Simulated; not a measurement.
## Barriers and T(E) in SiC/MoS2/Cd

Is SiC/MoS2/Cd a contact for electrons or for holes? The semiconductor is SiC zinc blende(111), undoped, with its far face capped by hydrogen, and the metal is Cd hcp(0001), with MoS2 3R layers between them (two layers in the relaxed core). After relaxation the nearest pair at the metal is Cd–S at 2.92 Å, along the normal. The common net has a side of 3.097 Å, which strains the semiconductor by +0.0 %, the layer between by -2.3 % and the metal by +2.2 %, against typed lattice constants near PBE's. The first steps treat the bulk crystals alone.

Program: an electronic-structure code. Level of theory: PBE+D3(BJ) DFT, plane waves, PAW files, in the first sound run; inputs show where later runs differ. Results are calculated unless marked as measured.

This is a report of a sequence of runs, with most program output left out.

## (1) Starting point

The structure is cubic, space group F-43m (No. 216). Conventional cell: a = 4.380 Å, b = 4.380 Å, c = 4.380 Å, α = 90.00°, β = 90.00°, γ = 90.00°. Nearest to Si lie 4 C at 1.90 Å. Nearest to C lie 4 Si at 1.90 Å. Farther neighbours are not listed.

As a file:

```cif
data_structure
_symmetry_space_group_name_H-M 'F-43m'
_symmetry_Int_Tables_number 216
_cell_length_a 4.3799
_cell_length_b 4.3799
_cell_length_c 4.3799
_cell_angle_alpha 90.000
_cell_angle_beta 90.000
_cell_angle_gamma 90.000
_cell_volume 84.02
loop_
_atom_site_label
_atom_site_type_symbol
_atom_site_symmetry_multiplicity
_atom_site_Wyckoff_symbol
_atom_site_fract_x
_atom_site_fract_y
_atom_site_fract_z
_atom_site_occupancy
Si1 Si 4 a 0.00000 0.00000 0.00000 1
C1 C 4 c 0.25000 0.25000 0.25000 1
```

## (2) Layer spacing of the electrode, 6 atoms, electrode SiC zinc blende(111)

The electrode is held to the junction's net and relaxed along the normal; its spacing is used for the ideal lead layers.

input.yaml

```yaml
crystal:
  lattice:
    - [3.097, 0.0, 0.0]
    - [-1.5485, 2.6820806755, 0.0]
    - [0.0, 0.0, 7.5866014998]
  atoms:
    - { symbol: Si, position: [0.0, 0.0, 0.0] }
    - { symbol: C, position: [0.0, 0.0, 0.25] }
    - { symbol: Si, position: [0.3333333333, 0.6666666667, 0.3333333333] }
    - { symbol: C, position: [0.3333333333, 0.6666666667, 0.5833333333] }
    - { symbol: Si, position: [0.6666666667, 0.3333333333, 0.6666666667] }
    - { symbol: C, position: [0.6666666667, 0.3333333333, 0.9166666667] }
kpoints:
  mp_grid: { grid: [12, 12, 4] }
scf:
  occupations: { method: fermi_dirac, width: 0.1 }
  max_iter: 150
hamiltonian:
  xc: pbe
  dispersion: d3bj
relax:
  f_tol: 0.01
  max_steps: 40
  cell: { fix: [a, b, angles] }
```

The run is started by

```
$ dft run input.yaml --threads 4 --pin off --max-ram 16384MiB --backend cpu --events-out ev --progress --plain --runs-dir out
```

The job ended after 5.4 s (4 threads of Intel Xeon 6975P-C (Granite Rapids), shared host; peak memory 0.51 GiB).

The steps of the relaxation:

```
step  energy less that of the first step (eV)  largest force component (eV/Å)  pressure (GPa)  volume (Å³)
   1                                   0.0000                          0.0006           -4.55        63.02
   2                                  -0.0081                          0.0577           -3.05        62.56
   3                                  -0.0085                          0.0365           -2.80        62.49
   4                                  -0.0087                          0.0000           -2.76        62.48
  5*                                  -0.0078                          0.0000           -2.78        62.48
```

Relaxation steps marked * repeat the geometry before them on a plane-wave basis chosen anew for their cell, so energy and pressure can jump there.

Forces are held to the 18 operations that the run works with; a distortion that breaks them can't arise in this run.

```
     cell as run  before  after  change
           a (Å)   3.097  3.097  -0.0 %
           b (Å)   3.097  3.097  -0.0 %
           c (Å)   7.587  7.522  -0.9 %
volume (Å³/atom)   10.50  10.41  -0.9 %
```

The relaxed structure:

```xyz
6
Lattice="3.0970 0.0000 0.0000 -1.5485 2.6821 0.0000 0.0000 0.0000 7.5221" Properties=species:S:1:pos:R:3 pbc="T T T"
Si    0.0000    0.0000   -0.0021
C     0.0000    0.0000    1.8826
Si    0.0000    1.7881    2.5053
C     0.0000    1.7881    4.3900
Si    1.5485    0.8940    5.0126
C     1.5485    0.8940    6.8973
```

This step gave:

| Item | Value |
| --- | --- |
| free energy | -2663.2686 eV |
| Fermi energy | 10.18 eV |
| pressure | -2.779 GPa |

The relaxation ends with a largest force component of 2.4e-5 eV/Å.

## (3) Layer spacing of the electrode, 2 atoms, electrode Cd hcp(0001)

System of this step: Cd. The structure is hexagonal, space group P6_3/mmc (No. 194). The conventional cell has a = 3.097 Å, b = 3.097 Å, c = 5.612 Å, α = 90.00°, β = 90.00°, γ = 120.00°. Nearest to Cd lie 12 Cd at 3.10 to 3.33 Å.

input.yaml, the sections that differ from step 2:

```yaml
crystal:
  lattice:
    - [3.097, 0.0, 0.0]
    - [-1.5485, 2.6820806755, 0.0]
    - [0.0, 0.0, 5.6117722772]
  atoms:
    - { symbol: Cd, position: [0.0, 0.0, 0.0] }
    - { symbol: Cd, position: [0.3333333333, 0.6666666667, 0.5] }
kpoints:
  mp_grid: { grid: [12, 12, 6] }
# scf, hamiltonian, relax: as in step 2
```

The job ended after 4.2 s (4 threads; peak memory 0.45 GiB; 13 s of CPU time).

Step by step:

```
step  energy less that of the first step (eV)  largest force component (eV/Å)  pressure (GPa)  volume (Å³)
   1                                   0.0000                          0.0000           -3.64        46.61
   2                                  -0.0151                          0.0000           -2.96        45.57
   3                                  -0.0476                          0.0000           -1.09        43.30
   4                                  -0.0488                          0.0000            1.79        41.03
   5                                  -0.0538                          0.0000            0.05        42.28
   6                                  -0.0539                          0.0000            0.18        42.17
   7                                  -0.0540                          0.0000            0.22        42.14
  8*                                  -0.0524                          0.0000            0.20        42.14
```

Relaxation steps marked * repeat the geometry before them on a plane-wave basis chosen anew for their cell, so energy and pressure can jump there.

Forces are held to the 24 operations that the run works with; a distortion that breaks them can't arise in this run.

```
conventional cell, symmetrised  before  after  change
                         a (Å)   3.097  3.097  -0.0 %
                         b (Å)   3.097  3.097  -0.0 %
                         c (Å)   5.612  5.073  -9.6 %
              volume (Å³/atom)   23.31  21.07  -9.6 %
```

Final coordinates:

```xyz
2
Lattice="3.0970 0.0000 0.0000 -1.5485 2.6821 0.0000 0.0000 0.0000 5.0731" Properties=species:S:1:pos:R:3 pbc="T T T"
Cd    0.0000    0.0000    0.0000
Cd    0.0000    1.7881    2.5366
```

This step gave:

| Property | Result |
| --- | --- |
| free energy | -16509.7687 eV |
| Fermi energy | 15.25 eV |
| pressure | 0.2028 GPa |

## (4) Relaxing the interfaces

System of this step: SiC/MoS2/Cd. The cell holds 18 atoms: 3 C, 3 Si, 4 S, 2 Mo, 5 Cd and 1 H. Cell: a = 3.097 Å, b = 3.097 Å, c = 47.967 Å, α = 90.0°, β = 90.0°, γ = 120.0°. Vacuum lies along c.

The bonds at the contact set its dipole, and with it the barrier heights, so the interface is relaxed first in a short slab. The dipole correction removes the field between the unlike outer faces.

input.yaml

```yaml
crystal:
  lattice:
    - [3.097, 0.0, 0.0]
    - [-1.5485, 2.6820806755, 0.0]
    - [0.0, 0.0, 47.9668290126]
  atoms:
    - { symbol: C, position: [0.0, 0.0, 0.1667819234] }
    - { symbol: Si, position: [0.33333333, 0.66666667, 0.1799622149] }
    - { symbol: C, position: [0.33333333, 0.66666667, 0.2195030896] }
    - { symbol: Si, position: [0.66666667, 0.33333333, 0.2326833812] }
    - { symbol: C, position: [0.66666667, 0.33333333, 0.2722242558] }
    - { symbol: Si, position: [0.0, 0.0, 0.2854045474] }
    - { symbol: S, position: [0.0, 0.0, 0.3458629946] }
    - { symbol: Mo, position: [0.66666667, 0.33333333, 0.3783854697] }
    - { symbol: S, position: [0.0, 0.0, 0.4109079447] }
    - { symbol: S, position: [0.66666667, 0.33333333, 0.4737291359] }
    - { symbol: Mo, position: [0.33333333, 0.66666667, 0.5062516109] }
    - { symbol: S, position: [0.66666667, 0.33333333, 0.538774086] }
    - { symbol: Cd, position: [0.66666667, 0.33333333, 0.5992325332] }
    - { symbol: Cd, position: [0.33333333, 0.66666667, 0.6577289191] }
    - { symbol: Cd, position: [0.66666667, 0.33333333, 0.7162253049] }
    - { symbol: Cd, position: [0.33333333, 0.66666667, 0.7747216908] }
    - { symbol: Cd, position: [0.66666667, 0.33333333, 0.8332180766] }
    - { symbol: H, position: [0.0, 0.0, 0.1438494089] }
kpoints:
  mp_grid: { grid: [8, 8, 1] }
scf:
  occupations: { method: fermi_dirac, width: 0.1 }
  max_iter: 150
hamiltonian:
  xc: pbe
  dispersion: d3bj
efield:
  axis: 3
  dipole_correction: true
relax:
  f_tol: 0.04
  max_steps: 60
output:
  forces: true
```

The job ended after 54 s (4 threads; peak memory 1.4 GiB).

This run has no spin polarisation although its electron count is odd.

The steps of the relaxation:

```
step  energy less that of the first step (eV)  largest force component (eV/Å)
   1                                   0.0000                          1.1286
   2                                  -0.2611                          0.4995
   3                                  -0.4506                          0.4747
   4                                  -0.3916                          1.8458
   5                                  -0.5079                          0.2862
   6                                  -0.5302                          0.1049
   7                                  -0.5495                          0.0363
   8                                  -0.5689                          0.1273
   9                                  -0.5702                          0.1019
  10                                  -0.5736                          0.0253
  11                                  -0.5736                          0.0253
```

Relaxation step 4 was tried and not accepted.

The run keeps the 6 symmetry operations that it works with, so distortions that break them were not tested.

The atoms that moved most (Å):

```
atom     dx     dy      dz  length
Cd17  0.000  0.000  -0.985   0.985
Cd16  0.000  0.000  -0.855   0.855
  C1  0.000  0.000   0.598   0.598
 H18  0.000  0.000   0.593   0.593
Cd15  0.000  0.000  -0.575   0.575
 Si2  0.000  0.000   0.556   0.556
  C3  0.000  0.000   0.549   0.549
  C5  0.000  0.000   0.536   0.536
```

Numbers from this step:

```yaml
free_energy: -57480.1002 eV
fermi_energy: 8.085 eV
```

The largest force component on a free atom ends at 0.025 eV/Å. At one or more of this run's solves the program warned of density in the dipole ramp over its bound, where dipole, forces and levels can be off.

## (5) T(E) from the semiconductor into the metal, atomic planes in the barrier 3, gap between the electrodes 8.39 Å

This step: PBE DFT, plane waves, PAW files; ballistic transmission by layer matching between semi-infinite leads.

System of this step: SiC/MoS2/Cd. The cell holds 30 atoms: 7 C, 7 Si, 2 S, 1 Mo, 12 Cd and 1 H. Cell: a = 3.097 Å, b = 3.097 Å, c = 67.147 Å, α = 90.0°, β = 90.0°, γ = 120.0°. Regions: left electrode, 14 atoms (7 C and 7 Si); barrier, 3 atoms (2 S and 1 Mo); right electrode, 12 atoms (12 Cd). Vacuum lies along c.

The semiconductor is one lead and the metal the other. The lead's open channels mark its band edges against the Fermi level.

input.yaml

```yaml
crystal:
  lattice:
    - [3.097, 0.0, 0.0]
    - [-1.5485, 2.6820806755, 0.0]
    - [0.0, 0.0, 67.1474810537]
  atoms:
    - { symbol: C, position: [0.66666667, 0.33333333, 0.1206299905] }
    - { symbol: Si, position: [0.0, 0.0, 0.1299025413] }
    - { symbol: C, position: [0.0, 0.0, 0.1579710229] }
    - { symbol: Si, position: [0.33333333, 0.66666667, 0.1672435737] }
    - { symbol: C, position: [0.33333333, 0.66666667, 0.1953120553] }
    - { symbol: Si, position: [0.66666667, 0.33333333, 0.2045846061] }
    - { symbol: C, position: [0.66666667, 0.33333333, 0.2326530877] }
    - { symbol: Si, position: [0.0, 0.0, 0.2419256386] }
[... 18 atom lines left out ...]
    - { symbol: Cd, position: [0.66666667, 0.33333333, 0.8202002144] }
    - { symbol: Cd, position: [0.0, 0.0, 0.8579760372] }
    - { symbol: Cd, position: [0.66666667, 0.33333333, 0.8957518601] }
    - { symbol: H, position: [0.66666667, 0.33333333, 0.1042481399] }
kpoints:
  mp_grid: { grid: [12, 12, 1] }
scf:
  occupations: { method: fermi_dirac, width: 0.1 }
  max_iter: 150
hamiltonian:
  xc: pbe
efield:
  axis: 3
  dipole_correction: true
output:
  transmission:
    kmesh: [18, 18]
    e_range: [-2.5, 2.5]
    de: 0.05
    leads: [[5, 7], [23, 25]]
  dos: { projected: true, e_range: [-6, 5], de: 0.05 }
  write_potential: true
  write_density: true
  volumetric_format: npy
  elf: true
```

It took 1.9 min on 4 threads; peak memory 3.8 GiB.

This step gave:

```
free energy                                         : -112040.6126 eV
Fermi energy                                        : 10.34 eV
level to which the leads are filled                 : 0 eV from the Fermi level
transmission at the Fermi level (a spin, zone mean) : 6.78e-4
channels of the lower lead                          : 0.02778
channels of the upper lead                          : 0.8735
potential step in the lower lead                    : 134.9 meV
potential step in the upper lead                    : 9 meV
```

One spin. The transmission, zone mean by energy, zero at the Fermi level:

```
energy (eV)  transmission, zone mean
     -2.400                   0.0573
     -2.200                  0.00815
     -2.000                  0.00111
     -1.800                   1.1e-4
     -1.600                   2.5e-6
     -1.400                        0
     -1.200                        0
     -1.000                        0
     -0.800                        0
     -0.600                        0
     -0.400                        0
     -0.200                        0
      0.000                   6.8e-4
      0.200                  0.00403
      0.400                   0.0127
      0.600                   0.0466
      0.650                   0.0501
      0.800                   0.0348
      1.000                   0.0252
      1.200                   0.0846
      1.400                    0.140
      1.550                    0.167
      1.600                    0.160
      1.800                    0.122
      2.000                    0.215
      2.150                    0.278
      2.200                    0.265
      2.400                    0.230
```

One spin. The open channels, zone mean by energy, zero at the Fermi level:

```
energy (eV)  lower lead  upper lead
     -2.400       0.917       0.944
     -2.200       0.657       0.926
     -2.000       0.472       0.907
     -1.800       0.324       0.963
     -1.600       0.157       0.944
     -1.400           0       0.873
     -1.200           0       0.873
     -1.000           0       0.948
     -0.800           0       0.849
     -0.600           0       0.830
     -0.400           0       0.867
     -0.200           0       0.948
      0.000      0.0278       0.873
      0.200      0.0648        1.04
      0.400       0.120        1.06
      0.600       0.139        1.16
      0.800       0.213        1.29
      1.000       0.269        1.37
      1.200       0.306        1.48
      1.400       0.343        1.43
      1.600       0.472        1.47
      1.800       0.528        1.43
      2.000       0.602        1.54
      2.200       0.639        1.45
      2.400       0.769        1.61
```

Transmission over k1 and k2. At 0.0000 eV from the Fermi level.

Values in units of 1e-2, 12 rows by 16 columns, each cell a mean:
```
0.1 0.6 0.0 0.0 0.0 0.0 0.0 0.0 0.7 0.0 0.0 0.0 0.0 0.0 0.0 0.0
0.0 0.0 0.0 0.0 0.0 0.0 0.0 0.0 0.0 0.0 0.0 0.0 0.0 0.0 0.0 0.0
0.0 0.0 0.0 0.0 0.0 0.0 0.0 0.0 0.0 0.0 0.0 0.0 0.0 0.0 0.0 0.0
0.0 0.0 0.0 0.0 0.0 0.0 0.0 0.0 0.0 0.0 0.0 0.0 0.0 0.0 0.0 0.0
0.0 0.0 0.0 0.0 0.0 0.0 0.0 0.0 0.0 0.0 0.0 0.0 0.0 0.0 0.0 0.0
3.1 0.6 0.0 0.0 0.0 0.0 0.0 0.0 0.0 0.0 0.0 0.0 0.0 0.0 0.0 0.7
0.0 0.0 0.0 0.0 0.0 0.0 0.0 0.0 0.0 0.0 0.0 0.0 0.0 0.0 0.0 0.0
0.0 0.0 0.0 0.0 0.0 0.0 0.0 0.0 0.0 0.0 0.0 0.0 0.0 0.0 0.0 0.0
0.0 0.0 0.0 0.0 0.0 0.0 0.0 0.0 0.0 0.0 0.0 0.0 0.0 0.0 0.0 0.0
0.0 0.0 0.0 0.0 0.0 0.0 0.0 0.0 0.0 0.0 0.0 0.0 0.0 0.0 0.0 0.0
0.0 0.0 0.0 0.0 0.0 0.0 0.0 0.0 0.3 0.0 0.0 0.0 0.0 0.0 0.0 0.3
3.0 0.0 0.0 0.0 0.0 0.0 0.0 0.0 3.3 0.0 0.0 0.0 0.0 0.0 0.0 0.3
```
Columns: k1 (b1) from -0.5 to 0.444; rows upwards: k2 (b2) from -0.5 to 0.444.

Projected DOS an atom over height of the atomic layer and energy from the Fermi level. Layers: H C Si C Si C Si C Si C Si C Si C Si S Mo S Cd Cd Cd Cd Cd Cd Cd Cd Cd Cd Cd Cd; projections on atoms miss part of the total, and the computed bands can run out at the top of the range; a column is the mean of 2 neighbouring layers, the last of those left over.

Ten even steps from '0' (0.00 states/eV) to '9' (1.32 states/eV), each cell a mean:
```
121122211000000
122222210000000
122221221000000
112222232000000
111111122000000
001111126000000
000001127000000
000000029111111
000000039111111
000000024111111
000000013000000
000000001110001
000000001111111
111100001111111
122221005111111
233332115111111
243343227111112
243444335111111
243434436111111
234344446111111
222223336111111
222223433111111
```
Columns: height of the atomic layer (Å) from 7.55 to 58.9 (not evenly spaced); rows upwards: energy from the Fermi level (eV) from -6 to 5.

Valence density in the ca plane at fractional y = 0.333, with atoms of C and Si and Mo and Cd and H within 0.2 Å of it. It is the smooth field of the valence electrons, not physical close to the nuclei.

Values in units of 1e0 e/Å³, 5 rows by 16 columns, each cell a mean:
```
0.1 0.2 0.4 0.5 1.0 0.3 0.1 0.3 2.1 1.8 0.3 0.1 0.1 0.2 0.1 2.2
0.1 0.2 0.2 0.8 1.7 0.4 0.1 0.3 4.4 3.8 0.2 0.0 0.1 0.1 0.1 7.4
0.1 0.3 0.4 0.5 1.1 0.3 0.1 0.3 2.2 1.8 0.3 0.1 0.1 0.2 0.1 2.4
0.3 0.3 0.4 0.2 0.4 0.3 0.3 0.5 0.4 0.4 0.5 0.2 0.2 0.6 0.2 0.2
0.3 0.3 0.4 0.2 0.3 0.3 0.3 0.5 0.3 0.4 0.5 0.2 0.2 0.7 0.2 0.2
```
Columns run along c (16.0 Å, from fractional 0.28 to 0.52 of the cell), rows up along a (3.1 Å). Atoms in or near the plane, at fractional coordinates: Si at (0.32, 0.67), C at (0.35, 0.67), Mo at (0.41, 0.67), Cd at (0.52, 0.67).

ELF in the ca plane at fractional y = 0.333, with atoms of C and Si and Mo and Cd and H within 0.2 Å of it. It is the smooth field of the valence electrons, not physical close to the nuclei.

Ten even steps from '0' (0.00 × 1e-1) to '9' (9.96 × 1e-1), each cell a mean:
```
00000000000000136776688731134531135764356788
00000000000001479998646630001110023321588547
00000000000001589999404630000000012122698215
00000000000000379998657730001110024432588657
00000000000000025665688731235542135775356788
00000000000000000012466533468863245775212466
00000000000000000000234324679974345665101233
00000000000000000112467533468863246775213566
```
Columns run along c (16.0 Å, from fractional 0.01 to 0.24 of the cell), rows up along a (3.1 Å). Atoms in or near the plane, at fractional coordinates: C at (0.12, 0.67), Si at (0.20, 0.67), C at (0.23, 0.67), H at (0.10, 0.67).

Electrostatic potential energy in the ca plane at fractional y = 0.333, with atoms of C and Si and Mo and Cd and H within 0.2 Å of it. With pseudopotentials it is smooth inside the atoms' cores, unlike the true potential.

Ten even steps from '0' (-53 eV) to '9' (13 eV), each cell a mean:
```
99999765789878899999987534789999999999999976
99998411377315899999984000389999999999999865
99997300276002899999983000279999999999999754
99998511478425899999985100489999999999999865
99999866789888899999998545789999999998999986
88999989999988889998889888988899999877899999
78999999999987789987789999987789999877899999
88999988999988889998888888888899999877899998
```
Columns run along c (16.0 Å, from fractional 0.28 to 0.52 of the cell; values clipped at the 3rd and 97th percentile), rows up along a (3.1 Å). Atoms in or near the plane, at fractional coordinates: Si at (0.32, 0.67), C at (0.35, 0.67), Mo at (0.41, 0.67), Cd at (0.52, 0.67).

The semiconductor's channels close between -1.45 and -0.10 eV. In the worse lead the potential repeats within 135 meV, which the program flags as too much for a lead, so a field runs through the lead, as a polar stacking gives, or the lead is short. At one or more of this run's solves the program warned of density in the dipole ramp over its bound, where dipole, forces and levels can be off.

(Part 1 of 2 ends here.)

[Logs are printed without paths, hosts, clocks, repeated set-up lines and the standing remarks that a program may print on its own settings, such as how far it seeks lower states.]

[Hosts, paths, dates, database ids (printed as entryN), source tags and the programs' standing remarks are cut or masked in the printed files.]
